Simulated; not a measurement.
# Liquid TeO2 (201 atoms) by DFT dynamics

What local order and mobility does TeO2 (201 atoms) show in DFT dynamics?

Program: an electronic-structure code. Level of theory: Kohn-Sham DFT, PBE+D3(BJ), PAW (set soft_2), plane waves. Results are calculated unless marked as measured.

## Step 1: The starting structure

The cell holds 201 atoms: 134 O and 67 Te. Cell: a = 14.645 Å, b = 14.645 Å, c = 14.645 Å, α = 90.0°, β = 90.0°, γ = 90.0°. 201 atoms (134 O, 67 Te) packed at random in a cube at 5.65 g/cm³ and pushed apart as soft spheres, cations and anions kept from their own kind; a start for melting by ab initio MD, not an equilibrated structure. The starting density is a measured one.

What the set-up can't give: The Brillouin zone is sampled at Γ only, in a cell whose shortest periodic width is 15 Å. The levels lack spin–orbit coupling, which is large for the heavy elements here.

## Step 2: Single point at the start

The forces at the start show how far the geometry lies from a minimum of this functional.

File input.yaml:

```yaml
crystal:
  lattice:
    - [14.6448, 0.0, 0.0]
    - [0.0, 14.6448, 0.0]
    - [0.0, 0.0, 14.6448]
  atoms:
    - { symbol: O, position: [0.0246, 0.21404, 0.17296] }
    - { symbol: O, position: [0.28302, 0.60976, 0.86298] }
    - { symbol: O, position: [0.13276, 0.67649, 0.5318] }
    - { symbol: O, position: [0.6206, 0.59151, 0.51185] }
    - { symbol: O, position: [0.73786, 0.14468, 0.21485] }
    - { symbol: O, position: [0.42945, 0.3813, 0.5238] }
    - { symbol: O, position: [0.02706, 0.28186, 0.57158] }
    - { symbol: O, position: [0.09942, 0.24031, 0.95971] }
    - { symbol: O, position: [0.2325, 0.53794, 0.48055] }
    - { symbol: O, position: [0.44452, 0.64442, 0.50684] }
    - { symbol: O, position: [0.58446, 0.75003, 0.60706] }
    - { symbol: O, position: [0.84738, 0.50541, 0.14763] }
    - { symbol: O, position: [0.57525, 0.21607, 0.01733] }
    - { symbol: O, position: [0.42001, 0.90608, 0.18612] }
    - { symbol: O, position: [0.50901, 0.92672, 0.7123] }
    - { symbol: O, position: [0.85386, 0.42739, 0.35999] }
    - { symbol: O, position: [0.47575, 0.65146, 0.67732] }
    - { symbol: O, position: [0.04656, 0.27125, 0.35753] }
    - { symbol: O, position: [0.40533, 0.004, 0.96455] }
    - { symbol: O, position: [0.90379, 0.25888, 0.06745] }
    - { symbol: O, position: [0.2875, 0.00993, 0.24212] }
    - { symbol: O, position: [0.2591, 0.80384, 0.19543] }
    - { symbol: O, position: [0.61843, 0.78093, 0.78187] }
    - { symbol: O, position: [0.27775, 0.98647, 0.72842] }
    - { symbol: O, position: [0.65445, 0.88087, 0.51185] }
    - { symbol: O, position: [0.21386, 0.34801, 0.47818] }
    - { symbol: O, position: [0.61712, 0.38584, 0.39415] }
    - { symbol: O, position: [0.10253, 0.47981, 0.31611] }
    - { symbol: O, position: [0.41253, 0.34997, 0.33669] }
    - { symbol: O, position: [0.74798, 0.26419, 0.3286] }
    - { symbol: O, position: [0.94317, 0.92779, 0.24768] }
    - { symbol: O, position: [0.65899, 0.40955, 0.9366] }
    [... 163 atom lines left out ...]
    - { symbol: Te, position: [0.12808, 0.67678, 0.18873] }
    - { symbol: Te, position: [0.69187, 0.63975, 0.6462] }
    - { symbol: Te, position: [0.86861, 0.12043, 0.15748] }
    - { symbol: Te, position: [0.94908, 0.68227, 0.77458] }
    - { symbol: Te, position: [0.53504, 0.09237, 0.97587] }
    - { symbol: Te, position: [0.64626, 0.78025, 0.34141] }
kpoints:
  mp_grid: { grid: [1, 1, 1] }
hamiltonian:
  xc: pbe
  dispersion: d3bj
scf:
  occupations: { method: fermi_dirac, width: 0.155 }
output:
  forces: true
```

Started as:

```
> dft run input.yaml --threads 32 --pin off --max-ram 143360MiB --backend cuda --events-out ev --progress --plain --runs-dir out
```

Numbers of over 12 decimals in the logs are rounded to 6 here.

The log of the run:

```text
band count auto-derived: 1161 (N_el = 1876.0; filled up to band 938; 1139 by the electrons, moments and atoms)
Engine: dft, aarch64-unknown-linux-gnu
Pseudopotentials: kind: paw
Pseudopotential: O, paw, valence charge 6, recommended cutoff 420 eV (normal), O.paw
Pseudopotential: Te, paw, valence charge 16, recommended cutoff 420 eV (normal), Te.paw
[... 5 lines on functional and potentials left out ...]
device memory: the entry about to start is reckoned to put 9.9 GiB on a device that reports 182.5 GiB free
GPU FFT provider: cuFFT
GPU libraries: cuBLAS 13.8.1, cuFFT 12.4.0, cuSOLVER 12.3.2
GPU matrix products: emulated (plane waves: as basis.precision tells), large ones in fixed point in workspaces of 1.00 GiB
Crystal: 201 atoms, lattice volume = 3140.873 Å³
Basis set: ecut = 420 eV, 61445 PW (Γ), exchange–correlation on 200×200×200 points (8 copies of the dense FFT grid, shifted against one another)
Bands: 1161, of which v1, the nominal top of the filled ones, is band 938 counted from 1 (937 counted from 0)
Symmetry: 1 space group operations
Space group: P1 (ITA 1), of the structure as read, at distance tolerance 1.5e-4 Å
k-points: 1
[... 5 lines on functional and potentials left out ...]
Initial density: superposition of atomic densities (neutral atoms: chi_scale 0, normalization atom), corrected by the library's trained network
Initial wavefunctions: pseudopotential atomic-orbital guess
GPU buffer pool allocated for 1000000 grid points (all kernels)
GPU transforms: local potential and band sums: pruned to the plane-wave sphere, on 100×100×100
Functional: x = pbe(κ = 0.804, μ = 0.219515), c = pbe(β = 0.066725)
SCF iter   1: F=—  HF=-543324.408419 eV  |F-HF|=—  |Δ(HF+E_count)|=         —  Δρ=1.61e-2  dr2=1.62e1  ethr=1.77e-3  ⟨swp⟩=5.0  Hψ=4403  notcnv=0  defer=53
preconditioner: auto → LDOS  [metal: Δε(μ)=0.008 eV  Ē_g=10.495 eV  σ=0.155 eV  W_gap=0.01  n_scr=846 (ndim 8)  ℏωp=23.0 eV  f_vac=0.067  D(μ)=145.62/eV (n_scr^D=1308)  β→1.0]
SCF iter   2: F=—  HF=-543323.689606 eV  |F-HF|=—  |Δ(HF+E_count)|=   7.19e-1  Δρ=6.08e-3  dr2=1.15e0  ethr=8.66e-4  ⟨swp⟩=2.0  Hψ=1394  notcnv=0  defer=61
SCF iter   3: F=—  HF=-543323.658449 eV  |F-HF|=—  |Δ(HF+E_count)|=   3.12e-2  Δρ=2.57e-3  dr2=2.71e-1  ethr=6.13e-5  ⟨swp⟩=2.0  Hψ=2174  notcnv=0  defer=61
SCF iter   4: F=—  HF=-543323.636525 eV  |F-HF|=—  |Δ(HF+E_count)|=   2.19e-2  Δρ=9.36e-4  dr2=3.79e-2  ethr=1.45e-5  ⟨swp⟩=2.0  Hψ=1698  notcnv=0  defer=61
SCF iter   5: F=—  HF=-543323.643375 eV  |F-HF|=—  |Δ(HF+E_count)|=   6.85e-3  Δρ=3.54e-4  dr2=5.51e-3  ethr=2.02e-6  ⟨swp⟩=2.0  Hψ=1360  notcnv=0  defer=61
SCF iter   6: F=—  HF=-543323.620129 eV  |F-HF|=—  |Δ(HF+E_count)|=   2.32e-2  Δρ=1.46e-4  dr2=8.86e-4  ethr=2.94e-7  ⟨swp⟩=2.0  Hψ=1735  notcnv=0  defer=61
SCF iter   7: F=—  HF=-543323.631136 eV  |F-HF|=—  |Δ(HF+E_count)|=   1.10e-2  Δρ=5.74e-5  dr2=1.37e-4  ethr=4.72e-8  ⟨swp⟩=2.0  Hψ=1808  notcnv=0  defer=53
SCF iter   8: F=—  HF=-543323.631138 eV  |F-HF|=—  |Δ(HF+E_count)|=   1.37e-6  Δρ=2.20e-5  dr2=1.91e-5  ethr=7.31e-9  ⟨swp⟩=2.0  Hψ=1988  notcnv=0  defer=53
SCF iter   9: F=—  HF=-543323.631139 eV  |F-HF|=—  |Δ(HF+E_count)|=   1.36e-6  Δρ=9.02e-6  dr2=3.47e-6  ethr=1.02e-9  ⟨swp⟩=2.0  Hψ=2018  notcnv=0  defer=53
SCF iter  10: F=-543323.631139 eV  HF=-543323.631139 eV  |F-HF|=3.48e-7  |Δ(HF+E_count)|=   1.03e-7  Δρ=3.30e-6  dr2=4.50e-7  ethr=5.33e-11  ⟨swp⟩=3.0  Hψ=2940  notcnv=0
SCF 1 converged in 10 iterations: F = -543323.631139 eV  dr2 = 4.50e-7
  greatest PAW one-centre occupation: 0.999 electrons in one spin orbital (limit 2), on the Te atom at site 157 (counted from 0), in its partial waves of l = 2
SCF converged after 10 iterations
Free energy (F): -543323.631139 eV
Harris-Foulkes:  -543323.631139 eV  (|F-HF|=3.48e-7)
Internal energy: -543312.300511 eV  (E = F + TS)
E sigma→0 (E₀):  -543317.965825 eV
Entropy (-TS):   -11.330628 eV (-56.371 meV/atom)
Fermi energy:    7.853231 eV
--- Per-component energies (eV) ---
  E_band       = -19637.673014
  E_kinetic    = 35153.579702
  E_local      = -144221.006192  (includes V_loc(G=0)·N_el)
  E_nonlocal   = -14338.666503
  E_hartree    = 76598.409564
  E_xc         = -18070.509551
  E_vxc        = -19395.223527  (∫ρ·V_xc dr)
  E_paw        = -333398.743256  (= ΣΔE_a)
  E_vpaw       = -30033.466934  (= ΣTr[D̂ρ^β])
  E_aug_tail   = 0.294233  (compensation charges beyond the density's cutoff)
  E_ewald      = -144991.959094
  E_disp       = -43.699415  (pairwise vdW)
  E_smearing   = -11.330628  (= −TS)
  E_closure    = 0.000000  (closes the sum)
  Σ components = -543323.631139   (vs F -543323.631139, Δ=0.00e0)
--- Forces (eV/Å), atoms counted from 1 ---
[... 201 lines of forces left out ...]
  max |Σ_I F_I| component: 3.51e-4 eV/Å
```

Run time: 2.4 s. Hardware: 1 × NVIDIA GB200 with 32 threads of Arm Neoverse V2, shared host; peak memory 1.6 GiB.

The column dr2 measures how far the density is from self-consistency, as an energy; F and HF (Harris–Foulkes) agree once it is small.

That memory is the host's; the program planned up to 9.9 GiB on the GPU. Forces of this run were stored rounded, and per-atom blocks of the log weren't kept.

The run gave:

```
free energy            : -543323.6311 eV
free energy per atom   : -2703.1026 eV/atom
SCF cycles             : 10
r.m.s. force component : 1.674 eV/Å
longest force          : 7.733 eV/Å
Fermi energy           : 7.853 eV
```

The r.m.s. force component of 1.7 eV/Å sets the starting point.

Length of the force by element:

| element | coordination | atoms | mean length of the force (eV/Å) | spread | least | most |
| --- | --- | --- | --- | --- | --- | --- |
| O | all | 134 | 1.80 | 0.707 | 0.382 | 3.50 |
| Te | all | 67 | 3.89 | 1.63 | 0.486 | 7.73 |

## Step 3: Melting at 1800 K

The random start is held at a high temperature, to make it forget its packing.

input.yaml, as its differences from that of step 2:

```diff
@@ -16 +16,8 @@
   forces: true
+md:
+  timestep: 2
+  n_steps: 220
+  ensemble: nvt_langevin
+  temperature: 1800
+  initial_velocities: maxwell_boltzmann
+  seed: 2968
```

The log of the run:

```text
Warning: md: disabling space-group detection — thermal motion breaks the input geometry's symmetry, so no spatial operation reduces the k-mesh or symmetrises the density; time reversal is kept, so that k and −k are solved as one point where they differ and the mesh holds both, and exact exchange and, on two spinor components, a DFT+U term hold to it where the run has them: [...]
[...]
Crystal: 201 atoms, lattice volume = 3140.873 Å³
Basis set: ecut = 420 eV, 61445 PW (Γ), exchange–correlation on 200×200×200 points (8 copies of the dense FFT grid, shifted against one another)
Bands: 1161, of which v1, the nominal top of the filled ones, is band 938 counted from 1 (937 counted from 0)
Symmetry: 1 space group operations
k-points: 1
[...]
SCF iter   1: F=—  HF=-543324.408415 eV  |F-HF|=—  |Δ(HF+E_count)|=         —  Δρ=1.61e-2  dr2=1.62e1  ethr=1.77e-3  ⟨swp⟩=5.0  Hψ=4403  notcnv=0  defer=53
[...]
SCF iter   2: F=—  HF=-543323.689603 eV  |F-HF|=—  |Δ(HF+E_count)|=   7.19e-1  Δρ=6.08e-3  dr2=1.15e0  ethr=8.66e-4  ⟨swp⟩=2.0  Hψ=1394  notcnv=0  defer=61
[...]
SCF iter  11: F=-543323.631139 eV  HF=-543323.631139 eV  |F-HF|=4.51e-8  |Δ(HF+E_count)|=   3.05e-8  Δρ=1.33e-6  dr2=6.52e-8  ethr=5.33e-12  ⟨swp⟩=4.0  Hψ=2942  notcnv=0
SCF 1 converged in 11 iterations: F = -543323.631139 eV  dr2 = 6.52e-8
[...]
md step     0: t =     0.00 fs  T =  1791.0 K  F+E_penalty+E_count = -543323.63113916 eV  E_kin = 46.533600 eV  (11 SCF iters)
[... from here on, the SCF cycles and remarks between the steps are left out ...]
md step    12: t =    24.00 fs  T =  3332.6 K  F+E_penalty+E_count = -543371.02197558 eV  E_kin = 86.584570 eV  (13 SCF iters, 3 dispersion substeps)
md step    27: t =    54.00 fs  T =  3644.3 K  F+E_penalty+E_count = -543405.58576779 eV  E_kin = 94.683505 eV  (12 SCF iters, 3 dispersion substeps)
md step    42: t =    84.00 fs  T =  3398.6 K  F+E_penalty+E_count = -543425.73039344 eV  E_kin = 88.298686 eV  (13 SCF iters, 3 dispersion substeps)
md step    57: t =   114.00 fs  T =  3060.9 K  F+E_penalty+E_count = -543436.49215463 eV  E_kin = 79.526600 eV  (19 SCF iters, 3 dispersion substeps)
md step    72: t =   144.00 fs  T =  2969.0 K  F+E_penalty+E_count = -543450.47162534 eV  E_kin = 77.139195 eV  (13 SCF iters, 3 dispersion substeps)
md step    87: t =   174.00 fs  T =  2757.5 K  F+E_penalty+E_count = -543464.22258454 eV  E_kin = 71.643748 eV  (14 SCF iters, 3 dispersion substeps)
md step   102: t =   204.00 fs  T =  2505.6 K  F+E_penalty+E_count = -543471.14764127 eV  E_kin = 65.099567 eV  (15 SCF iters, 3 dispersion substeps)
md step   117: t =   234.00 fs  T =  2341.1 K  F+E_penalty+E_count = -543475.50205807 eV  E_kin = 60.824680 eV  (13 SCF iters, 3 dispersion substeps)
md step   132: t =   264.00 fs  T =  2306.9 K  F+E_penalty+E_count = -543480.83890732 eV  E_kin = 59.934932 eV  (14 SCF iters, 3 dispersion substeps)
md step   147: t =   294.00 fs  T =  1930.8 K  F+E_penalty+E_count = -543478.91326222 eV  E_kin = 50.165032 eV  (16 SCF iters, 3 dispersion substeps)
md step   162: t =   324.00 fs  T =  2142.5 K  F+E_penalty+E_count = -543489.64470852 eV  E_kin = 55.665612 eV  (15 SCF iters, 3 dispersion substeps)
md step   168: t =   336.00 fs  T =  2067.9 K  F+E_penalty+E_count = -543488.06630394 eV  E_kin = 53.727158 eV  (16 SCF iters, 3 dispersion substeps)
md step   171: t =   342.00 fs  T =  1848.1 K  F+E_penalty+E_count = -543483.86052154 eV  E_kin = 48.015273 eV  (15 SCF iters, 3 dispersion substeps)
md step   174: t =   348.00 fs  T =  1873.7 K  F+E_penalty+E_count = -543484.17721643 eV  E_kin = 48.681361 eV  (16 SCF iters, 3 dispersion substeps)
md step   177: t =   354.00 fs  T =  2025.9 K  F+E_penalty+E_count = -543488.91758284 eV  E_kin = 52.634703 eV  (16 SCF iters, 3 dispersion substeps)
md step   180: t =   360.00 fs  T =  1978.1 K  F+E_penalty+E_count = -543491.27454335 eV  E_kin = 51.392519 eV  (25 SCF iters, 3 dispersion substeps)
md step   183: t =   366.00 fs  T =  2007.5 K  F+E_penalty+E_count = -543492.18632824 eV  E_kin = 52.156198 eV  (14 SCF iters, 3 dispersion substeps)
md step   186: t =   372.00 fs  T =  2163.2 K  F+E_penalty+E_count = -543493.97119837 eV  E_kin = 56.203494 eV  (17 SCF iters, 3 dispersion substeps)
md step   189: t =   378.00 fs  T =  2119.8 K  F+E_penalty+E_count = -543494.29283838 eV  E_kin = 55.075305 eV  (18 SCF iters, 3 dispersion substeps)
md step   192: t =   384.00 fs  T =  2069.3 K  F+E_penalty+E_count = -543493.83117940 eV  E_kin = 53.763830 eV  (14 SCF iters, 3 dispersion substeps)
md step   195: t =   390.00 fs  T =  2072.5 K  F+E_penalty+E_count = -543494.81810387 eV  E_kin = 53.845029 eV  (14 SCF iters, 3 dispersion substeps)
md step   198: t =   396.00 fs  T =  2026.6 K  F+E_penalty+E_count = -543495.22289223 eV  E_kin = 52.653141 eV  (17 SCF iters, 3 dispersion substeps)
md step   201: t =   402.00 fs  T =  1953.1 K  F+E_penalty+E_count = -543492.35694234 eV  E_kin = 50.744205 eV  (18 SCF iters, 3 dispersion substeps)
md step   204: t =   408.00 fs  T =  1945.2 K  F+E_penalty+E_count = -543491.79633373 eV  E_kin = 50.538223 eV  (14 SCF iters, 3 dispersion substeps)
md step   207: t =   414.00 fs  T =  2040.0 K  F+E_penalty+E_count = -543494.21646032 eV  E_kin = 53.000702 eV  (13 SCF iters, 3 dispersion substeps)
md step   210: t =   420.00 fs  T =  2072.5 K  F+E_penalty+E_count = -543494.84767262 eV  E_kin = 53.844864 eV  (23 SCF iters, 3 dispersion substeps)
md step   213: t =   426.00 fs  T =  2027.9 K  F+E_penalty+E_count = -543492.95670794 eV  E_kin = 52.687800 eV  (15 SCF iters, 3 dispersion substeps)
md step   216: t =   432.00 fs  T =  1920.3 K  F+E_penalty+E_count = -543492.34791238 eV  E_kin = 49.893027 eV  (16 SCF iters, 3 dispersion substeps)
md step   219: t =   438.00 fs  T =  1905.1 K  F+E_penalty+E_count = -543492.09686637 eV  E_kin = 49.495623 eV  (14 SCF iters, 3 dispersion substeps)
md step   220: t =   440.00 fs  T =  1897.6 K  F+E_penalty+E_count = -543492.21881305 eV  E_kin = 49.301785 eV  (18 SCF iters, 3 dispersion substeps)
SCF converged after 18 iterations
Free energy (F): -543492.218813 eV
[...]
Internal energy: -543489.334307 eV  (E = F + TS)
E sigma→0 (E₀):  -543490.776560 eV
Entropy (-TS):   -2.884506 eV (-14.351 meV/atom)
Fermi energy:    8.493293 eV
[...]
--- Forces (eV/Å), atoms counted from 1 ---
[... 201 lines of forces left out ...]
  max |Σ_I F_I| component: 1.65e-4 eV/Å
--- MD trajectory: 220 steps, t = 0.0 → 440.0 fs ---
  final state: T = 1897.6 K   F+E_penalty+E_count = -543492.21881305 eV   E_kin = 49.301785 eV
```

Run time: 5.3 min. Hardware: 1 × NVIDIA GB200 with 32 threads; peak memory 1.6 GiB; 15 min of CPU time.

That memory is the host's.

The program notes that it switched symmetry off.

Rows from the run:

| time (fs) | T (K) | potential (meV/atom) |
| --- | --- | --- |
| 0.0 | 1791 | 0.0 |
| 30.0 | 3792 | -324.2 |
| 60.0 | 3652 | -418.4 |
| 90.0 | 3404 | -518.7 |
| 120.0 | 3011 | -573.2 |
| 150.0 | 2889 | -642.9 |
| 180.0 | 2572 | -689.5 |
| 210.0 | 2593 | -745.0 |
| 234.0 | 2341 | -755.6 |
| 264.0 | 2307 | -782.1 |
| 294.0 | 1931 | -772.5 |
| 324.0 | 2143 | -825.9 |
| 354.0 | 2026 | -822.3 |
| 384.0 | 2069 | -846.8 |
| 414.0 | 2040 | -848.7 |
| 440.0 | 1898 | -838.7 |

Mean square displacement from the first frame to the last: O 3.7 Å², Te 1.7 Å².

Mean square displacement against time lag:

| time lag (fs) | O (Å²) | Te (Å²) |
| --- | --- | --- |
| 2.0 | 0.00160 | 2.0e-4 |
| 10.0 | 0.0378 | 0.00501 |
| 20.0 | 0.131 | 0.0191 |
| 28.0 | 0.223 | 0.0358 |
| 38.0 | 0.339 | 0.0622 |
| 46.0 | 0.427 | 0.0867 |
| 56.0 | 0.532 | 0.121 |
| 64.0 | 0.614 | 0.150 |
| 74.0 | 0.713 | 0.188 |
| 82.0 | 0.789 | 0.220 |
| 92.0 | 0.881 | 0.260 |
| 100.0 | 0.951 | 0.293 |
| 110.0 | 1.04 | 0.334 |
| 120.0 | 1.12 | 0.374 |
| 128.0 | 1.19 | 0.406 |
| 138.0 | 1.28 | 0.445 |
| 146.0 | 1.35 | 0.477 |
| 156.0 | 1.44 | 0.515 |
| 164.0 | 1.50 | 0.546 |
| 174.0 | 1.59 | 0.584 |
| 182.0 | 1.65 | 0.615 |
| 192.0 | 1.74 | 0.652 |
| 200.0 | 1.81 | 0.682 |
| 210.0 | 1.89 | 0.719 |
| 220.0 | 1.98 | 0.755 |

Over the second half of 440 fs the temperature averages 2087 K, falling from about 2306 to 1976 K (means over the first and last quarter of that half). From first frame to last O has the largest mean square displacement, 3.7 Å² at the end; the farthest move is 4.14 Å. By the end of the lags followed (0.22 ps), the least mobile element has a mean square displacement of 0.76 Å², too little over such short lags to show that the memory of the start is lost. The mean temperature of 2087 K lies well off the 1800 K of the input, so the thermostat hasn't yet brought the run to equilibrium. The run spans 0.44 ps, too short for its means to be equilibrium values.

(Part 1 of 2 ends here.)

[Logs are printed without paths, hosts, clocks, repeated set-up lines and the standing remarks that a program may print on its own settings, such as how far it seeks lower states.]

[Hosts, paths, dates, database ids (printed as entryN), source tags and the programs' standing remarks are cut or masked in the printed files.]
